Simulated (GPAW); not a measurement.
## Screening of a field by Ga2S2 monolayer

Wanted: the out-of-plane polarisability of Ga2S2 monolayer.

Method: GPAW, PAW setups; layer in a repeated cell with vacuum, relaxation of atoms and in-plane cell, in the first sound run; inputs show where later runs differ, in GPAW 26.7.0.

## Step 1: The starting structure

The cell holds 4 atoms: 2 S and 2 Ga. Cell: a = 3.588 Å, b = 3.588 Å, c = 22.439 Å, α = 90.0°, β = 90.0°, γ = 120.0°. Vacuum lies along c.

## Step 2: Relaxation

The atoms are relaxed first, since the surface dipole, and with it the work function, follows the positions of the outer layers.

Contents of run.py:

```python
import json
import numpy as np
from ase import Atoms
from ase.filters import FrechetCellFilter
from ase.optimize import BFGS
from gpaw import GPAW, PW

slab = Atoms(
    ['S', 'Ga', 'Ga', 'S'],
    positions=[
        [-0.00000, 2.07153, 9.00000],
        [0.00000, 0.00000, 9.99938],
        [0.00000, 0.00000, 12.43938],
        [-0.00000, 2.07153, 13.43875]],
    cell=[[3.588, 0.0, 0.0], [-1.794, 3.1073, 0.0], [0.0, 0.0, 22.4388]],
    pbc=[True, True, True])

slab.calc = GPAW(mode=PW(600), xc='PBE', kpts={'size': (9, 9, 1), 'gamma': True},
                 occupations={'name': 'fermi-dirac', 'width': 0.05}, nbands='200%',
                 convergence={'density': 1e-05}, maxiter=200,
                 symmetry={'tolerance': 1e-3}, txt='slab.txt')
result = {}
# The in-plane cell is free; stress needs a cell that repeats along all three vectors
path = []
opt = BFGS(FrechetCellFilter(slab, mask=[1, 1, 0, 0, 0, 1]), maxstep=0.2)
opt.attach(lambda: path.append((slab.get_potential_energy(), slab.positions.tolist(), slab.get_forces().tolist())))
result['relaxed'] = bool(opt.run(fmax=0.02, steps=45))
result['path'] = path
result['cell'] = slab.cell.tolist()
print('in-plane lattice', slab.cell.cellpar().round(4)[[0, 1, 5]])
energy = slab.get_potential_energy()
fermi = slab.calc.get_fermi_level()
v = slab.calc.get_electrostatic_potential().mean((0, 1)) - fermi
n = slab.calc.get_pseudo_density().mean((0, 1))
L = slab.cell[2, 2]
z = np.arange(len(v)) * L / len(v)
low, high = slab.positions[:, 2].min(), slab.positions[:, 2].max()
below, above = np.interp([low - 6.8, high + 6.8], z, v)
slopes = [np.interp(x, z, np.gradient(v, z)) for x in (low - 6.8, high + 6.8)]
eps = np.array([[slab.calc.get_eigenvalues(k, s) for k in range(len(slab.calc.get_ibz_k_points()))]
                for s in range(slab.calc.get_number_of_spins())]) - fermi
top, bottom = eps[eps < 0].max(), eps[eps > 0].min()
dipole = slab.get_dipole_moment()[2]
print(f'energy {energy:.4f} eV, Fermi level {fermi:.4f} eV, dipole {dipole:.5f} e A')
print(f'potential 6.8 A off the faces, from the Fermi level: lower {below:.4f} eV, upper {above:.4f} eV')
print(f'slope of the potential there: lower {slopes[0]:.5f}, upper {slopes[1]:.5f} eV/A')
print(f'nearest levels on the mesh: {top:.4f} and {bottom:.4f} eV')
print('magnetic moment', round(slab.get_magnetic_moment(), 3))
result.update(energy=energy, fermi=fermi, dipole=dipole, below=below, above=above, slopes=slopes, edges=[top, bottom],
              z=z.tolist(), v=v.tolist(), n=n.tolist(), positions=slab.positions.tolist(),
              forces=slab.get_forces(apply_constraint=False).tolist(), moments=slab.get_magnetic_moments().tolist())
json.dump(result, open('result.json', 'w'))
```

Command:

```bash
> OMP_NUM_THREADS=1 OPENBLAS_NUM_THREADS=1 python run.py
```

Log:

```text
Step          Energy          fmax
BFGS:    0      -16.448048        1.182874
BFGS:    1      -16.517135        0.846503
BFGS:    2      -16.577230        0.481628
BFGS:    3      -16.588692        0.507939
BFGS:    4      -16.612741        0.296518
BFGS:    5      -16.616646        0.111738
BFGS:    6      -16.617363        0.056151
BFGS:    7      -16.617500        0.044838
BFGS:    8      -16.617795        0.052078
BFGS:    9      -16.618112        0.055117
BFGS:   10      -16.618346        0.034330
BFGS:   11      -16.618406        0.008996
in-plane lattice [  3.6434   3.6434 120.    ]
energy -16.6184 eV, Fermi level -1.6528 eV, dipole -0.00085 e A
potential 6.8 A off the faces, from the Fermi level: lower 5.0285 eV, upper 5.0300 eV
slope of the potential there: lower -0.00030, upper -0.00043 eV/A
nearest levels on the mesh: -1.2502 and 1.0923 eV
magnetic moment 0.0
```

Elapsed: 5.3 min, on 1 thread of Arm Neoverse V2, shared host; peak memory 0.39 GiB.

This step gave:

* dipole along the normal: -8.50e-4 e·Å
* levels nearest the Fermi level on the mesh: -1.250, 1.092 eV from the Fermi level

The electrostatic potential energy of an electron (without an applied field's), less the Fermi level, planar mean by z:

| z (Å) | electrostatic potential energy of an electron (without an applied field's), less the Fermi level, planar mean (eV) |
| --- | --- |
| 0.0 | 5.03 |
| 0.5 | 5.03 |
| 1.0 | 5.03 |
| 1.5 | 5.03 |
| 2.0 | 5.03 |
| 2.5 | 5.03 |
| 3.0 | 5.03 |
| 3.5 | 5.03 |
| 4.0 | 5.03 |
| 4.5 | 5.03 |
| 5.0 | 5.03 |
| 5.5 | 5.03 |
| 6.0 | 5.02 |
| 6.5 | 5.00 |
| 7.0 | 4.91 |
| 7.5 | 4.47 |
| 8.0 | 2.40 |
| 8.5 | -5.95 |
| 9.0 | -14.6 |
| 9.5 | -8.72 |
| 10.0 | -10.7 |
| 10.5 | -3.73 |
| 11.0 | 1.18 |
| 11.5 | 0.890 |
| 12.0 | -4.72 |
| 12.5 | -10.8 |
| 13.0 | -8.77 |
| 13.5 | -15.2 |
| 14.0 | -4.37 |
| 14.5 | 2.85 |
| 15.0 | 4.57 |
| 15.5 | 4.93 |
| 16.0 | 5.01 |
| 16.5 | 5.03 |
| 17.0 | 5.03 |
| 17.5 | 5.03 |
| 18.0 | 5.03 |
| 18.5 | 5.03 |
| 19.0 | 5.03 |
| 19.5 | 5.03 |
| 20.0 | 5.03 |
| 20.5 | 5.03 |
| 21.0 | 5.03 |
| 21.5 | 5.03 |
| 22.0 | 5.03 |

The pseudo valence density, planar mean oscillates, so the rows of the table below give means over windows of 1.23 Å about each position, cut where the curve ends. Its maxima inside the range that stand out by 2 % of the span (Å: e/Å³): 8.6: 0.337, 9.3: 0.439, 10.5: 0.163, 11.9: 0.163, 13.1: 0.439, 13.8: 0.337. Its minima: 8.8: 0.327, 10.0: 0.0549, 11.2: 0.103, 12.4: 0.0549, 13.7: 0.327.

Pseudo valence density, planar mean against z; means over each step:

| z (Å) | pseudo valence density, planar mean (e/Å³) |
| --- | --- |
| 4.30 | 3.2e-6 |
| 5.54 | 1.2e-4 |
| 6.77 | 0.00539 |
| 8.00 | 0.154 |
| 9.22 | 0.346 |
| 10.46 | 0.118 |
| 11.69 | 0.124 |
| 12.92 | 0.285 |
| 14.14 | 0.227 |
| 15.38 | 0.0138 |
| 16.61 | 3.1e-4 |
| 17.83 | 7.8e-6 |

The relaxation lowered the energy of the cell by 0.170 eV (energies extrapolated to zero smearing; the optimiser's log prints free energies). The largest force left on a free atom is 0.0090 eV/Å.

## Step 3: The slab's potential

With the geometry fixed, the planar mean of the potential gives the vacuum level on each side.

This step: GPAW, PAW setups; slab in vacuum (GPAW 26.7.0).

The cell differs from the one that the last finished run ended in (c 22.439 → 22.670 Å).

Edit run.py of step 2 so:

```diff
@@ -3,4 +3,2 @@
 from ase import Atoms
-from ase.filters import FrechetCellFilter
-from ase.optimize import BFGS
 from gpaw import GPAW, PW
@@ -10,22 +8,15 @@
     positions=[
-        [-0.00000, 2.07153, 9.00000],
-        [0.00000, 0.00000, 9.99938],
-        [0.00000, 0.00000, 12.43938],
-        [-0.00000, 2.07153, 13.43875]],
-    cell=[[3.588, 0.0, 0.0], [-1.794, 3.1073, 0.0], [0.0, 0.0, 22.4388]],
-    pbc=[True, True, True])
+        [-0.00000, 2.10349, 9.00000],
+        [0.00000, 0.00000, 10.09491],
+        [0.00000, -0.00000, 12.57485],
+        [-0.00000, 2.10349, 13.66976]],
+    cell=[[3.64336, -0.0, 0.0], [-1.82168, 3.15524, 0.0], [0.0, 0.0, 22.6698]],
+    pbc=[True, True, False])
 
-slab.calc = GPAW(mode=PW(600), xc='PBE', kpts={'size': (9, 9, 1), 'gamma': True},
+slab.calc = GPAW(mode=PW(400), xc='PBE', kpts={'size': (9, 9, 1), 'gamma': True},
                  occupations={'name': 'fermi-dirac', 'width': 0.05}, nbands='200%',
                  convergence={'density': 1e-05}, maxiter=200,
+                 poissonsolver={'dipolelayer': 'xy'},
                  symmetry={'tolerance': 1e-3}, txt='slab.txt')
 result = {}
-# The in-plane cell is free; stress needs a cell that repeats along all three vectors
-path = []
-opt = BFGS(FrechetCellFilter(slab, mask=[1, 1, 0, 0, 0, 1]), maxstep=0.2)
-opt.attach(lambda: path.append((slab.get_potential_energy(), slab.positions.tolist(), slab.get_forces().tolist())))
-result['relaxed'] = bool(opt.run(fmax=0.02, steps=45))
-result['path'] = path
-result['cell'] = slab.cell.tolist()
-print('in-plane lattice', slab.cell.cellpar().round(4)[[0, 1, 5]])
 energy = slab.get_potential_energy()
```

Log:

```text
energy -16.5962 eV, Fermi level -1.7878 eV, dipole -0.00079 e A
potential 6.8 A off the faces, from the Fermi level: lower 5.1265 eV, upper 5.1338 eV
slope of the potential there: lower 0.00007, upper -0.00007 eV/A
nearest levels on the mesh: -1.1506 and 1.1944 eV
magnetic moment 0.0
```

The job ended after 19 s (1 thread; peak memory 0.21 GiB).

Numbers from this step:

```
dipole along the normal                    : -7.89e-4 e·Å
levels nearest the Fermi level on the mesh : -1.151, 1.194 eV from the Fermi level
upper work function                        : 5.134 eV
lower work function                        : 5.127 eV
upper ionisation energy                    : 6.284 eV
```

The electrostatic potential energy of an electron (without an applied field's), less the Fermi level, planar mean oscillates, so the rows of the table below give means over windows of 1 Å about each position, cut where the curve ends. Its maxima inside the range that stand out by 2 % of the span (Å: eV): 9.6: -8.57, 11.3: 1.75, 13.1: -8.56. Its minima: 9.1: -15.0, 10.0: -10.7, 12.6: -10.7, 13.6: -15.0.

The electrostatic potential energy of an electron (without an applied field's), less the Fermi level, planar mean by z; means over each step:

z (Å), electrostatic potential energy of an electron (without an applied field's), less the Fermi level, planar mean (eV) and a bar from the least value:
```
        0        5.1 ##############################
        1        5.1 ##############################
        2        5.1 ##############################
        3        5.1 ##############################
        4        5.1 ##############################
        5        5.1 ##############################
        6        5.1 ##############################
        7        5.0 ##############################
        8        2.5 #########################
        9      -10.9 
       10       -9.1 ###
       11       -0.3 ####################
       12       -3.5 ##############
       13      -10.1 #
       14       -7.3 #######
       15        4.2 ############################
       16        5.1 ##############################
       17        5.1 ##############################
       18        5.1 ##############################
       19        5.1 ##############################
       20        5.1 ##############################
       21        5.1 ##############################
       22        5.1 ##############################
```

The pseudo valence density, planar mean oscillates, so the rows of the table below give means over windows of 1.3 Å about each position, cut where the curve ends. Its maxima inside the range that stand out by 2 % of the span (Å: e/Å³): 9.3: 0.430, 10.6: 0.160, 12.1: 0.160, 13.4: 0.430. Its minima: 10.1: 0.0506, 11.4: 0.105, 12.5: 0.0506.

Pseudo valence density, planar mean against z; means over each step:

| z (Å) | pseudo valence density, planar mean (e/Å³) |
| --- | --- |
| 4.55 | 5.0e-6 |
| 5.85 | 2.4e-4 |
| 7.15 | 0.0136 |
| 8.45 | 0.235 |
| 9.75 | 0.259 |
| 11.05 | 0.126 |
| 12.35 | 0.146 |
| 13.65 | 0.352 |
| 14.95 | 0.0703 |
| 16.25 | 0.00141 |
| 17.55 | 2.7e-5 |

The layer is gapped, so the Fermi level lies somewhere inside the gap, set by smearing and numerics, and these work functions are no property of the material; the band edges below the vacuum level are. The potential is flat to 6.8e-5 eV/Å where it is read, so the vacuum is wide enough.

## Step 4: In a field

A uniform field along the normal polarises the slab; the atoms stay fixed, so this is the electronic response alone.

Edit run.py of step 3 so:

```diff
@@ -4,2 +4,3 @@
 from gpaw import GPAW, PW
+from gpaw.external import ConstantElectricField
 
@@ -19,2 +20,3 @@
                  poissonsolver={'dipolelayer': 'xy'},
+                 external=ConstantElectricField(-0.2, [0, 0, 1]),
                  symmetry={'tolerance': 1e-3}, txt='slab.txt')
```

Log:

```text
energy -16.6042 eV, Fermi level -1.6635 eV, dipole -0.08058 e A
potential 6.8 A off the faces, from the Fermi level: lower 4.3726 eV, upper 5.6410 eV
slope of the potential there: lower 0.00007, upper -0.00007 eV/A
nearest levels on the mesh: -1.2763 and 1.0671 eV
magnetic moment 0.0
```

Elapsed: 60 s, on 1 thread; peak memory 0.29 GiB.

This step gave:

| Item | Value |
| --- | --- |
| dipole along the normal | -0.08058 e·Å |
| levels nearest the Fermi level on the mesh | -1.276, 1.067 eV from the Fermi level |
| potential below the slab, the applied field's own ramp left out | 4.373 eV from the Fermi level |
| potential above the slab, the applied field's own ramp left out | 5.641 eV from the Fermi level |

The electrostatic potential energy of an electron (without an applied field's), less the Fermi level, planar mean oscillates, so the rows of the table below give means over windows of 1 Å about each position, cut where the curve ends. Its maxima inside the range that stand out by 2 % of the span (Å: eV): 9.6: -9.00, 11.3: 1.63, 13.1: -8.38, 18.5: 5.64. Its minima: 9.1: -15.6, 10.0: -11.1, 12.6: -10.6, 13.6: -14.7.

Table of electrostatic potential energy of an electron (without an applied field's), less the Fermi level, planar mean by z; means over each step:

| z (Å) | electrostatic potential energy of an electron (without an applied field's), less the Fermi level, planar mean (eV) |
| --- | --- |
| 0 | 4.61 |
| 1 | 4.37 |
| 2 | 4.37 |
| 3 | 4.37 |
| 4 | 4.37 |
| 5 | 4.37 |
| 6 | 4.37 |
| 7 | 4.26 |
| 8 | 1.80 |
| 9 | -11.4 |
| 10 | -9.50 |
| 11 | -0.464 |
| 12 | -3.50 |
| 13 | -9.94 |
| 14 | -6.94 |
| 15 | 4.63 |
| 16 | 5.59 |
| 17 | 5.64 |
| 18 | 5.64 |
| 19 | 5.64 |
| 20 | 5.64 |
| 21 | 5.64 |
| 22 | 5.60 |

The dipole is now -0.0806 e Å, against -7.9e-4 in the run without a field.

## Step 5: In a field

Edit run.py of step 4 so:

```diff
@@ -20,3 +20,3 @@
                  poissonsolver={'dipolelayer': 'xy'},
-                 external=ConstantElectricField(-0.2, [0, 0, 1]),
+                 external=ConstantElectricField(-0.1, [0, 0, 1]),
                  symmetry={'tolerance': 1e-3}, txt='slab.txt')
```

Log:

```text
energy -16.5982 eV, Fermi level -1.6707 eV, dipole -0.04029 e A
potential 6.8 A off the faces, from the Fermi level: lower 4.6963 eV, upper 5.3304 eV
slope of the potential there: lower 0.00007, upper -0.00007 eV/A
nearest levels on the mesh: -1.2680 and 1.0766 eV
magnetic moment 0.0
```

Wall time 60 s (1 thread); peak memory 0.29 GiB.

Numbers from this step:

| Quantity | Value |
| --- | --- |
| dipole along the normal | -0.04029 e·Å |
| levels nearest the Fermi level on the mesh | -1.268, 1.077 eV from the Fermi level |
| potential below the slab, the applied field's own ramp left out | 4.696 eV from the Fermi level |
| potential above the slab, the applied field's own ramp left out | 5.330 eV from the Fermi level |

The electrostatic potential energy of an electron (without an applied field's), less the Fermi level, planar mean oscillates, so the rows of the table below give means over windows of 1 Å about each position, cut where the curve ends. Its maxima inside the range that stand out by 2 % of the span (Å: eV): 9.6: -8.84, 11.3: 1.64, 13.1: -8.53. Its minima: 9.1: -15.4, 10.0: -10.9, 12.6: -10.7, 13.6: -14.9.

Table of electrostatic potential energy of an electron (without an applied field's), less the Fermi level, planar mean by z; means over each step:

| z (Å) | electrostatic potential energy of an electron (without an applied field's), less the Fermi level, planar mean (eV) |
| --- | --- |
| 0 | 4.82 |
| 1 | 4.70 |
| 2 | 4.70 |
| 3 | 4.70 |
| 4 | 4.70 |
| 5 | 4.70 |
| 6 | 4.69 |
| 7 | 4.58 |
| 8 | 2.09 |
| 9 | -11.2 |
| 10 | -9.37 |
| 11 | -0.426 |
| 12 | -3.55 |
| 13 | -10.1 |
| 14 | -7.18 |
| 15 | 4.34 |
| 16 | 5.28 |
| 17 | 5.33 |
| 18 | 5.33 |
| 19 | 5.33 |
| 20 | 5.33 |
| 21 | 5.33 |
| 22 | 5.31 |

The dipole is now -0.0403 e Å, against -7.9e-4 in the run without a field.

## Step 6: In a field

Edit run.py of step 5 so:

```diff
@@ -20,3 +20,3 @@
                  poissonsolver={'dipolelayer': 'xy'},
-                 external=ConstantElectricField(-0.1, [0, 0, 1]),
+                 external=ConstantElectricField(-0.05, [0, 0, 1]),
                  symmetry={'tolerance': 1e-3}, txt='slab.txt')
```

Log:

```text
energy -16.5967 eV, Fermi level -1.6672 eV, dipole -0.02014 e A
potential 6.8 A off the faces, from the Fermi level: lower 4.8511 eV, upper 5.1682 eV
slope of the potential there: lower 0.00007, upper -0.00007 eV/A
nearest levels on the mesh: -1.2712 and 1.0737 eV
magnetic moment 0.0
```

Wall time 60 s (1 thread); peak memory 0.29 GiB.

## Step 7: Field on

Edit run.py of step 6 so:

```diff
@@ -20,3 +20,3 @@
                  poissonsolver={'dipolelayer': 'xy'},
-                 external=ConstantElectricField(-0.05, [0, 0, 1]),
+                 external=ConstantElectricField(0.05, [0, 0, 1]),
                  symmetry={'tolerance': 1e-3}, txt='slab.txt')
```

Log:

```text
energy -16.5967 eV, Fermi level -1.6672 eV, dipole 0.02014 e A
potential 6.8 A off the faces, from the Fermi level: lower 5.1681 eV, upper 4.8511 eV
slope of the potential there: lower 0.00007, upper -0.00007 eV/A
nearest levels on the mesh: -1.2712 and 1.0737 eV
magnetic moment 0.0
```

It took 59 s on 1 thread; peak memory 0.29 GiB.

The electrostatic potential energy of an electron (without an applied field's), less the Fermi level, planar mean oscillates, so the rows of the table below give means over windows of 1 Å about each position, cut where the curve ends. Its maxima inside the range that stand out by 2 % of the span (Å: eV): 9.6: -8.61, 11.3: 1.63, 13.1: -8.76. Its minima: 9.1: -15.0, 10.0: -10.8, 12.6: -10.9, 13.6: -15.3.

Table of electrostatic potential energy of an electron (without an applied field's), less the Fermi level, planar mean by z; means over each step:

z (Å), electrostatic potential energy of an electron (without an applied field's), less the Fermi level, planar mean (eV) and a bar from the least value:
```
        0        5.1 ##############################
        1        5.2 ##############################
        2        5.2 ##############################
        3        5.2 ##############################
        4        5.2 ##############################
        5        5.2 ##############################
        6        5.2 ##############################
        7        5.0 ##############################
        8        2.5 #########################
        9      -10.9 
       10       -9.2 ###
       11       -0.4 ####################
       12       -3.6 ##############
       13      -10.3 #
       14       -7.5 ######
       15        3.9 ############################
       16        4.8 #############################
       17        4.8 #############################
       18        4.9 #############################
       19        4.9 #############################
       20        4.9 #############################
       21        4.9 #############################
       22        4.9 #############################
```

## Step 8: Field on

Edit run.py of step 7 so:

```diff
@@ -20,3 +20,3 @@
                  poissonsolver={'dipolelayer': 'xy'},
-                 external=ConstantElectricField(0.05, [0, 0, 1]),
+                 external=ConstantElectricField(0.1, [0, 0, 1]),
                  symmetry={'tolerance': 1e-3}, txt='slab.txt')
```

Log:

```text
energy -16.5982 eV, Fermi level -1.6707 eV, dipole 0.04029 e A
potential 6.8 A off the faces, from the Fermi level: lower 5.3304 eV, upper 4.6963 eV
slope of the potential there: lower 0.00007, upper -0.00007 eV/A
nearest levels on the mesh: -1.2680 and 1.0766 eV
magnetic moment 0.0
```

It took 56 s on 1 thread; peak memory 0.29 GiB.

[end of part 1 of 2]

[Logs are printed without paths, hosts, clocks, repeated set-up lines and the standing remarks that a program may print on its own settings, such as how far it seeks lower states.]

[Hosts, paths, dates, database ids (printed as entryN), source tags and the programs' standing remarks are cut or masked in the printed files.]
